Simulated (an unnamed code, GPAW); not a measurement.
# 1T-MgBr2 under alpha-Ga2Se3 ferroelectric layer, AB in an electric field, part 2 of 3

Wanted: the out-of-plane polarisability of 1T-MgBr2 under alpha-Ga2Se3 ferroelectric layer, AB.

GPAW 26.7.0 and the unnamed code; unnamed-code plane waves; layer without images along its normal, relaxation of atoms and in-plane cell, with D3(BJ) dispersion (the session's first sound run).

So far. Step 2 (Relaxing the atoms): The relaxation lowered the energy of the cell by 0.768 eV.

**3. Plane waves, PBE**

With the geometry fixed, the planar mean of the potential gives the vacuum level on each side.

This step: GPAW, PAW setups; slab in vacuum (GPAW 26.7.0).

The cell differs from the one that the last finished run ended in (c 48.193 → 27.215 Å).

File run.py:

```python
import json
import numpy as np
from ase import Atoms
from gpaw import GPAW, PW

slab = Atoms(
    ['Br', 'Mg', 'Br', 'Se', 'Ga', 'Se', 'Ga', 'Se'],
    positions=[
        [1.89850, 1.09610, 7.00000],
        [-0.00000, 0.00000, 8.52526],
        [-0.00000, 2.19220, 10.04859],
        [-0.00000, 2.19220, 13.88239],
        [1.89850, 1.09610, 15.03237],
        [1.89850, 1.09610, 17.37422],
        [0.00000, 0.00000, 18.96327],
        [-0.00000, 2.19220, 20.21518]],
    cell=[[3.797, -0.0, -0.0], [-1.8985, 3.2883, -0.0], [-0.0, -0.0, 27.2152]],
    pbc=[True, True, False])

slab.calc = GPAW(mode=PW(400), xc='PBE', kpts={'size': (9, 9, 1), 'gamma': True},
                 occupations={'name': 'fermi-dirac', 'width': 0.05}, nbands='140%',
                 convergence={'density': 1e-05}, maxiter=200,
                 poissonsolver={'dipolelayer': 'xy'},
                 symmetry={'tolerance': 1e-3}, txt='slab.txt')
result = {}
energy = slab.get_potential_energy()
fermi = slab.calc.get_fermi_level()
v = slab.calc.get_electrostatic_potential().mean((0, 1)) - fermi
n = slab.calc.get_pseudo_density().mean((0, 1))
L = slab.cell[2, 2]
z = np.arange(len(v)) * L / len(v)
low, high = slab.positions[:, 2].min(), slab.positions[:, 2].max()
below, above = np.interp([low - 4.8, high + 4.8], z, v)
slopes = [np.interp(x, z, np.gradient(v, z)) for x in (low - 4.8, high + 4.8)]
eps = np.array([[slab.calc.get_eigenvalues(k, s) for k in range(len(slab.calc.get_ibz_k_points()))]
                for s in range(slab.calc.get_number_of_spins())]) - fermi
top, bottom = eps[eps < 0].max(), eps[eps > 0].min()
dipole = slab.get_dipole_moment()[2]
print(f'energy {energy:.4f} eV, Fermi level {fermi:.4f} eV, dipole {dipole:.5f} e A')
print(f'potential 4.8 A off the faces, from the Fermi level: lower {below:.4f} eV, upper {above:.4f} eV')
print(f'slope of the potential there: lower {slopes[0]:.5f}, upper {slopes[1]:.5f} eV/A')
print(f'nearest levels on the mesh: {top:.4f} and {bottom:.4f} eV')
print('magnetic moment', round(slab.get_magnetic_moment(), 3))
result.update(energy=energy, fermi=fermi, dipole=dipole, below=below, above=above, slopes=slopes, edges=[top, bottom],
              z=z.tolist(), v=v.tolist(), n=n.tolist(), positions=slab.positions.tolist(),
              forces=slab.get_forces(apply_constraint=False).tolist(), moments=slab.get_magnetic_moments().tolist())
json.dump(result, open('result.json', 'w'))
```

Command:

```console
> OMP_NUM_THREADS=1 OPENBLAS_NUM_THREADS=1 python run.py
```

Output:

```text
energy -28.1171 eV, Fermi level 0.7786 eV, dipole -0.08241 e A
potential 4.8 A off the faces, from the Fermi level: lower 4.2758 eV, upper 5.4689 eV
slope of the potential there: lower 0.00000, upper 0.00004 eV/A
nearest levels on the mesh: -0.5826 and 0.4760 eV
magnetic moment 0.0
```

Numbers from this step:

| Item | Value |
| --- | --- |
| dipole along the normal | -0.08241 e·Å |
| levels nearest the Fermi level on the mesh | -0.5826, 0.4760 eV from the Fermi level |
| upper work function | 5.469 eV |
| lower work function | 4.276 eV |
| upper ionisation energy | 6.051 eV |

The electrostatic potential energy of an electron (without an applied field's), less the Fermi level, planar mean oscillates, so the rows of the table below give means over windows of 1 Å about each position, cut where the curve ends. Its maxima inside the range that stand out by 2 % of the span (Å: eV): 7.9: -3.60, 9.2: -3.61, 11.9: 3.99, 14.6: -8.65, 16.3: 1.86, 18.1: -2.57, 19.5: -6.13. Its minima: 7.0: -13.4, 8.5: -7.31, 10.0: -13.4, 13.9: -16.5, 15.0: -10.2, 17.4: -14.2, 19.0: -9.18, 20.2: -15.0.

The electrostatic potential energy of an electron (without an applied field's), less the Fermi level, planar mean by z; means over each step:

| z (Å) | electrostatic potential energy of an electron (without an applied field's), less the Fermi level, planar mean (eV) |
| --- | --- |
| 0 | 4.50 |
| 1 | 4.28 |
| 2 | 4.28 |
| 3 | 4.28 |
| 4 | 4.27 |
| 5 | 4.16 |
| 6 | 1.56 |
| 7 | -9.99 |
| 8 | -5.06 |
| 9 | -5.13 |
| 10 | -10.1 |
| 11 | 1.09 |
| 12 | 3.87 |
| 13 | 0.0281 |
| 14 | -12.7 |
| 15 | -8.61 |
| 16 | 0.236 |
| 17 | -6.91 |
| 18 | -5.49 |
| 19 | -7.53 |
| 20 | -10.8 |
| 21 | 0.0331 |
| 22 | 5.16 |
| 23 | 5.45 |
| 24 | 5.47 |
| 25 | 5.47 |
| 26 | 5.47 |
| 27 | 5.37 |

The pseudo valence density, planar mean oscillates, so the rows of the table below give means over windows of 1 Å about each position, cut where the curve ends. Its maxima inside the range that stand out by 2 % of the span (Å: e/Å³): 7.3: 0.356, 8.4: 1.04, 9.7: 0.355, 13.4: 0.289, 14.3: 0.401, 15.6: 0.146, 17.1: 0.291, 17.7: 0.341, 19.7: 0.387, 20.5: 0.290. Its minima: 7.8: 0.256, 9.1: 0.255, 11.9: 0.0127, 13.8: 0.193, 15.1: 0.0502, 16.0: 0.115, 17.3: 0.193, 19.0: 0.0615, 20.3: 0.193.

Table of pseudo valence density, planar mean by z; means over each step:

z (Å), pseudo valence density, planar mean (e/Å³) and a bar:
```
        3       0.00 
        4       0.00 
        5       0.01 
        6       0.13 #######
        7       0.33 ###################
        8       0.48 ############################
        9       0.51 ##############################
       10       0.33 ###################
       11       0.14 ########
       12       0.02 #
       13       0.15 #########
       14       0.30 ##################
       15       0.16 #########
       16       0.13 ########
       17       0.23 ##############
       18       0.28 ################
       19       0.16 #########
       20       0.30 #################
       21       0.17 ##########
       22       0.02 #
       23       0.00 
       24       0.00
```

Force by atom:

| atom | x (eV/Å) | y (eV/Å) | z (eV/Å) | size |
| --- | --- | --- | --- | --- |
| Br1 | 0.000 | 0.000 | -0.074 | 0.074 |
| Mg2 | 0.000 | 0.000 | -0.025 | 0.025 |
| Br3 | 0.000 | 0.000 | -0.001 | 0.001 |
| Se4 | 0.000 | 0.000 | -0.125 | 0.125 |
| Ga5 | 0.000 | 0.000 | -0.086 | 0.086 |
| Se6 | 0.000 | 0.000 | 0.161 | 0.161 |
| Ga7 | 0.000 | 0.000 | 0.002 | 0.002 |
| Se8 | 0.000 | 0.000 | 0.149 | 0.149 |

The layer is gapped, so the Fermi level lies somewhere inside the gap, set by smearing and numerics, and these work functions are no property of the material; the band edges below the vacuum level are. The potential is flat to 3.9e-5 eV/Å where it is read, so the vacuum is wide enough. The geometry is the other program's minimum (found with a dispersion term); here the largest force on a free atom is 0.16 eV/Å.

**4. Field on**

A uniform field along the normal polarises the slab; the atoms stay fixed, so this is the electronic response alone.

run.py: that of step 3 with these lines changed.

```diff
@@ -4,2 +4,3 @@
 from gpaw import GPAW, PW
+from gpaw.external import ConstantElectricField
 
@@ -23,2 +24,3 @@
                  poissonsolver={'dipolelayer': 'xy'},
+                 external=ConstantElectricField(-0.2, [0, 0, 1]),
                  symmetry={'tolerance': 1e-3}, txt='slab.txt')
```

Output:

```text
energy -28.1510 eV, Fermi level 0.5756 eV, dipole -0.25682 e A
potential 4.8 A off the faces, from the Fermi level: lower 3.2582 eV, upper 6.9803 eV
slope of the potential there: lower 0.00001, upper 0.00008 eV/A
nearest levels on the mesh: -0.6052 and 0.5084 eV
magnetic moment 0.0
```

Numbers from this step:

* dipole along the normal: -0.2568 e·Å
* levels nearest the Fermi level on the mesh: -0.6052, 0.5084 eV from the Fermi level
* potential below the slab, the applied field's own ramp left out: 3.258 eV from the Fermi level
* potential above the slab, the applied field's own ramp left out: 6.980 eV from the Fermi level

The electrostatic potential energy of an electron (without an applied field's), less the Fermi level, planar mean oscillates, so the rows of the table below give means over windows of 1 Å about each position, cut where the curve ends. Its maxima inside the range that stand out by 2 % of the span (Å: eV): 7.9: -4.26, 9.2: -4.10, 12.0: 3.86, 14.6: -8.42, 16.3: 2.40, 18.1: -1.68, 19.5: -4.98, 25.6: 6.98. Its minima: 7.0: -14.2, 8.5: -7.88, 10.0: -13.7, 13.9: -16.4, 15.0: -9.92, 17.4: -13.5, 19.0: -8.13, 20.2: -13.7.

Electrostatic potential energy of an electron (without an applied field's), less the Fermi level, planar mean against z; means over each step:

z (Å), electrostatic potential energy of an electron (without an applied field's), less the Fermi level, planar mean (eV) and a bar from the least value:
```
        0        4.0 #########################
        1        3.3 ########################
        2        3.3 ########################
        3        3.3 ########################
        4        3.3 ########################
        5        3.2 ########################
        6        0.6 ####################
        7      -10.8 ###
        8       -5.7 ###########
        9       -5.6 ###########
       10      -10.4 ###
       11        0.9 #####################
       12        3.7 #########################
       13        0.0 ###################
       14      -12.6 
       15       -8.3 #######
       16        0.7 ####################
       17       -6.2 ##########
       18       -4.6 ############
       19       -6.5 #########
       20       -9.6 #####
       21        1.4 ######################
       22        6.7 #############################
       23        7.0 ##############################
       24        7.0 ##############################
       25        7.0 ##############################
       26        7.0 ##############################
       27        6.7 ##############################
```

Force by atom:

| atom | x (eV/Å) | y (eV/Å) | z (eV/Å) | size |
| --- | --- | --- | --- | --- |
| Br1 | 0.000 | 0.000 | -0.027 | 0.027 |
| Mg2 | 0.000 | 0.000 | -0.120 | 0.120 |
| Br3 | 0.000 | 0.000 | 0.047 | 0.047 |
| Se4 | 0.000 | 0.000 | -0.100 | 0.100 |
| Ga5 | 0.000 | 0.000 | -0.140 | 0.140 |
| Se6 | 0.000 | 0.000 | 0.214 | 0.214 |
| Ga7 | 0.000 | 0.000 | -0.048 | 0.048 |
| Se8 | 0.000 | 0.000 | 0.174 | 0.174 |

The dipole is now -0.257 e Å, against -0.082 in the run without a field.

**5. In a field**

run.py: that of step 4 with these lines changed.

```diff
@@ -24,3 +24,3 @@
                  poissonsolver={'dipolelayer': 'xy'},
-                 external=ConstantElectricField(-0.2, [0, 0, 1]),
+                 external=ConstantElectricField(-0.1, [0, 0, 1]),
                  symmetry={'tolerance': 1e-3}, txt='slab.txt')
```

Output:

```text
energy -28.1296 eV, Fermi level 0.6780 eV, dipole -0.16955 e A
potential 4.8 A off the faces, from the Fermi level: lower 3.7659 eV, upper 6.2232 eV
slope of the potential there: lower 0.00002, upper 0.00005 eV/A
nearest levels on the mesh: -0.5946 and 0.4921 eV
magnetic moment 0.0
```

This step gave:

| Item | Value |
| --- | --- |
| dipole along the normal | -0.1696 e·Å |
| levels nearest the Fermi level on the mesh | -0.5946, 0.4921 eV from the Fermi level |
| potential below the slab, the applied field's own ramp left out | 3.766 eV from the Fermi level |
| potential above the slab, the applied field's own ramp left out | 6.223 eV from the Fermi level |

The electrostatic potential energy of an electron (without an applied field's), less the Fermi level, planar mean oscillates, so the rows of the table below give means over windows of 1 Å about each position, cut where the curve ends. Its maxima inside the range that stand out by 2 % of the span (Å: eV): 7.9: -3.93, 9.2: -3.86, 11.9: 3.93, 14.6: -8.53, 16.3: 2.13, 18.1: -2.12, 19.5: -5.55, 25.3: 6.22. Its minima: 7.0: -13.8, 8.5: -7.60, 10.0: -13.6, 13.9: -16.4, 15.0: -10.1, 17.4: -13.8, 19.0: -8.66, 20.2: -14.3.

Table of electrostatic potential energy of an electron (without an applied field's), less the Fermi level, planar mean by z; means over each step:

| z (Å) | electrostatic potential energy of an electron (without an applied field's), less the Fermi level, planar mean (eV) |
| --- | --- |
| 0 | 4.23 |
| 1 | 3.77 |
| 2 | 3.77 |
| 3 | 3.77 |
| 4 | 3.76 |
| 5 | 3.66 |
| 6 | 1.08 |
| 7 | -10.4 |
| 8 | -5.39 |
| 9 | -5.38 |
| 10 | -10.3 |
| 11 | 0.995 |
| 12 | 3.81 |
| 13 | 0.00529 |
| 14 | -12.7 |
| 15 | -8.46 |
| 16 | 0.477 |
| 17 | -6.57 |
| 18 | -5.06 |
| 19 | -7.00 |
| 20 | -10.2 |
| 21 | 0.736 |
| 22 | 5.91 |
| 23 | 6.21 |
| 24 | 6.22 |
| 25 | 6.22 |
| 26 | 6.22 |
| 27 | 6.03 |

Force by atom:

| atom | x (eV/Å) | y (eV/Å) | z (eV/Å) | size |
| --- | --- | --- | --- | --- |
| Br1 | 0.000 | 0.000 | -0.050 | 0.050 |
| Mg2 | 0.000 | 0.000 | -0.072 | 0.072 |
| Br3 | 0.000 | 0.000 | 0.023 | 0.023 |
| Se4 | 0.000 | 0.000 | -0.112 | 0.112 |
| Ga5 | 0.000 | 0.000 | -0.113 | 0.113 |
| Se6 | 0.000 | 0.000 | 0.187 | 0.187 |
| Ga7 | 0.000 | 0.000 | -0.023 | 0.023 |
| Se8 | 0.000 | 0.000 | 0.161 | 0.161 |

The dipole is now -0.170 e Å, against -0.082 in the run without a field.

**6. In a field**

run.py: that of step 5 with these lines changed.

```diff
@@ -24,3 +24,3 @@
                  poissonsolver={'dipolelayer': 'xy'},
-                 external=ConstantElectricField(-0.1, [0, 0, 1]),
+                 external=ConstantElectricField(-0.05, [0, 0, 1]),
                  symmetry={'tolerance': 1e-3}, txt='slab.txt')
```

Output:

```text
energy -28.1223 eV, Fermi level 0.7286 eV, dipole -0.12594 e A
potential 4.8 A off the faces, from the Fermi level: lower 4.0206 eV, upper 5.8457 eV
slope of the potential there: lower 0.00001, upper 0.00005 eV/A
nearest levels on the mesh: -0.5888 and 0.4841 eV
magnetic moment 0.0
```

**7. In a field**

run.py: that of step 6 with these lines changed.

```diff
@@ -24,3 +24,3 @@
                  poissonsolver={'dipolelayer': 'xy'},
-                 external=ConstantElectricField(-0.05, [0, 0, 1]),
+                 external=ConstantElectricField(0.05, [0, 0, 1]),
                  symmetry={'tolerance': 1e-3}, txt='slab.txt')
```

Output:

```text
energy -28.1140 eV, Fermi level 0.8281 eV, dipole -0.03867 e A
potential 4.8 A off the faces, from the Fermi level: lower 4.5321 eV, upper 5.0926 eV
slope of the potential there: lower 0.00000, upper 0.00003 eV/A
nearest levels on the mesh: -0.5761 and 0.4679 eV
magnetic moment 0.0
```

**8. Field on**

run.py: that of step 7 with these lines changed.

```diff
@@ -24,3 +24,3 @@
                  poissonsolver={'dipolelayer': 'xy'},
-                 external=ConstantElectricField(0.05, [0, 0, 1]),
+                 external=ConstantElectricField(0.1, [0, 0, 1]),
                  symmetry={'tolerance': 1e-3}, txt='slab.txt')
```

Output:

```text
energy -28.1132 eV, Fermi level 0.8772 eV, dipole 0.00495 e A
potential 4.8 A off the faces, from the Fermi level: lower 4.7888 eV, upper 4.7170 eV
slope of the potential there: lower -0.00000, upper 0.00002 eV/A
nearest levels on the mesh: -0.5692 and 0.4597 eV
magnetic moment 0.0
```

The electrostatic potential energy of an electron (without an applied field's), less the Fermi level, planar mean oscillates, so the rows of the table below give means over windows of 1 Å about each position, cut where the curve ends. Its maxima inside the range that stand out by 2 % of the span (Å: eV): 7.9: -3.26, 9.2: -3.37, 11.9: 4.06, 14.6: -8.76, 16.2: 1.60, 18.1: -3.02, 19.5: -6.70. Its minima: 7.0: -13.0, 8.5: -7.02, 10.0: -13.2, 13.9: -16.5, 15.0: -10.4, 17.4: -14.6, 19.0: -9.70, 20.2: -15.6.

Electrostatic potential energy of an electron (without an applied field's), less the Fermi level, planar mean against z; means over each step:

| z (Å) | electrostatic potential energy of an electron (without an applied field's), less the Fermi level, planar mean (eV) |
| --- | --- |
| 0 | 4.78 |
| 1 | 4.79 |
| 2 | 4.79 |
| 3 | 4.79 |
| 4 | 4.78 |
| 5 | 4.67 |
| 6 | 2.04 |
| 7 | -9.58 |
| 8 | -4.74 |
| 9 | -4.87 |
| 10 | -9.93 |
| 11 | 1.19 |
| 12 | 3.94 |
| 13 | 0.0526 |
| 14 | -12.8 |
| 15 | -8.77 |
| 16 | -0.00287 |
| 17 | -7.24 |
| 18 | -5.93 |
| 19 | -8.05 |
| 20 | -11.4 |
| 21 | -0.669 |
| 22 | 4.42 |
| 23 | 4.70 |
| 24 | 4.72 |
| 25 | 4.72 |
| 26 | 4.72 |
| 27 | 4.72 |

The dipole is now 0.00495 e Å, against -0.082 in the run without a field.

**9. In a field**

run.py: that of step 8 with these lines changed.

```diff
@@ -24,3 +24,3 @@
                  poissonsolver={'dipolelayer': 'xy'},
-                 external=ConstantElectricField(0.1, [0, 0, 1]),
+                 external=ConstantElectricField(0.2, [0, 0, 1]),
                  symmetry={'tolerance': 1e-3}, txt='slab.txt')
```

Output:

```text
energy -28.1180 eV, Fermi level 0.9736 eV, dipole 0.09226 e A
potential 4.8 A off the faces, from the Fermi level: lower 5.3047 eV, upper 3.9677 eV
slope of the potential there: lower -0.00001, upper 0.00001 eV/A
nearest levels on the mesh: -0.5544 and 0.4429 eV
magnetic moment 0.0
```

The electrostatic potential energy of an electron (without an applied field's), less the Fermi level, planar mean oscillates, so the rows of the table below give means over windows of 1 Å about each position, cut where the curve ends. Its maxima inside the range that stand out by 2 % of the span (Å: eV): 2.3: 5.30, 7.9: -2.93, 9.2: -3.12, 11.9: 4.13, 14.6: -8.88, 16.2: 1.34, 18.1: -3.46, 19.5: -7.27. Its minima: 7.0: -12.6, 8.5: -6.72, 10.0: -13.1, 13.9: -16.6, 15.0: -10.5, 17.4: -14.9, 19.0: -10.2, 20.2: -16.2.

Electrostatic potential energy of an electron (without an applied field's), less the Fermi level, planar mean against z; means over each step:

| z (Å) | electrostatic potential energy of an electron (without an applied field's), less the Fermi level, planar mean (eV) |
| --- | --- |
| 0 | 5.05 |
| 1 | 5.30 |
| 2 | 5.30 |
| 3 | 5.30 |
| 4 | 5.30 |
| 5 | 5.18 |
| 6 | 2.53 |
| 7 | -9.17 |
| 8 | -4.41 |
| 9 | -4.61 |
| 10 | -9.76 |
| 11 | 1.29 |
| 12 | 4.00 |
| 13 | 0.0790 |
| 14 | -12.8 |
| 15 | -8.92 |
| 16 | -0.240 |
| 17 | -7.57 |
| 18 | -6.36 |
| 19 | -8.57 |
| 20 | -12.0 |
| 21 | -1.37 |
| 22 | 3.68 |
| 23 | 3.95 |
| 24 | 3.97 |
| 25 | 3.97 |
| 26 | 3.97 |
| 27 | 4.07 |

The dipole is now 0.0923 e Å, against -0.082 in the run without a field.

(Part 2 of 3 ends here.)

[Logs are printed without paths, hosts, clocks, repeated set-up lines and the standing remarks that a program may print on its own settings, such as how far it seeks lower states.]

[Hosts, paths, dates, database ids (printed as entryN), source tags and the programs' standing remarks are cut or masked in the printed files.]
